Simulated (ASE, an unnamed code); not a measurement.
# Settings and their price: twisted Zr2CO2 MXene bilayer, 21.79° (70 atoms)

The cell holds 70 atoms: 14 C, 28 Zr and 28 O. Cell: a = 8.757 Å, b = 8.757 Å, c = 28.110 Å, α = 90.0°, β = 90.0°, γ = 120.0°. It derives from Zr2CO2 (Zr2CO2 MXene). Zr2CO2 MXene (a = 3.31 Å) under Zr2CO2 MXene (a = 3.31 Å), bilayer, commensurate cell of 7 unit cells a layer, twist 21.79 deg; facing planes 2.91 Å apart; 16 Å of vacuum; layers as built, displaced by a Gaussian of 0.01 Å. Regions: layer 1, 35 atoms (7 C, 14 Zr and 14 O); layer 2, 35 atoms (7 C, 14 Zr and 14 O). Vacuum lies along c.

Geometry: as built.

Reference run: Kohn-Sham DFT, PBE+D4, PAW (set soft_2), plane waves (unnamed code), cutoff 420 eV, Γ point, fixed occupations.

```
r.m.s. force component                           : 0.246 eV/Å
gap (highest filled to lowest empty level) : 1.52 eV
SCF cycles                                       : 11
time                                             : 14 s on 4 threads of Intel Xeon Platinum 8559C (Emerald Rapids), shared host
```

**Question.** The same geometry is run again with each of these changes. How far do the results move, and how long does each run take?
- accuracy high
- dispersion D3(BJ)
- isolated slab (cell lengthened by the program)
- functional r2SCAN+D4 (500 eV)
- scf.eigensolver.kind = "davidson"

Differences are against the plane-wave reference (Kohn-Sham DFT, PBE+D4, PAW (set soft_2), plane waves), whose r.m.s. force component is 0.246 eV/Å. Energies are set beside the reference only for runs with its functional, potentials and electron count. Times are for 4 threads of Intel Xeon Platinum 8559C (Emerald Rapids), shared host. The reference's time includes grids, which some other runs skip.

```tsv
run	Δ force, r.m.s. (meV/Å)	share of r.m.s. force (%)	Δ energy (meV/atom)	Δ gap (eV)	cycles	time	host memory (GiB)
reference	-	-	-	-	11	14 s	2.2
accuracy high	0.001	3.0e-4	0	0	11	13 s	2.5
dispersion D3(BJ)	25.0	10.2	-	0	11	13 s	2.2
isolated slab (cell lengthened by the program)	2.73	1.11	0.148	-0.0192	12	29 s	3.5
functional r2SCAN+D4 (500 eV)	115	46.9	-	0.298	10	34 s	5.0
scf.eigensolver.kind = "davidson"	0.013	0.0051	0	0	12	23 s	2.3
```

Accuracy high had no effect here: forces stay within 0.002 meV/Å and the energy within 0.002 meV/atom. Among the changes of functional, dispersion, potentials or spin set against this reference, functional r2SCAN+D4 (500 eV) moves the forces most, by 115 meV/Å r.m.s. (47 %). The setting scf.eigensolver.kind = "davidson" changes forces by 0.013 meV/Å r.m.s. 

[Logs are printed without paths, hosts, clocks, repeated set-up lines and the standing remarks that a program may print on its own settings, such as how far it seeks lower states.]

[Hosts, paths, dates, database ids (printed as entryN), source tags and the programs' standing remarks are cut or masked in the printed files.]
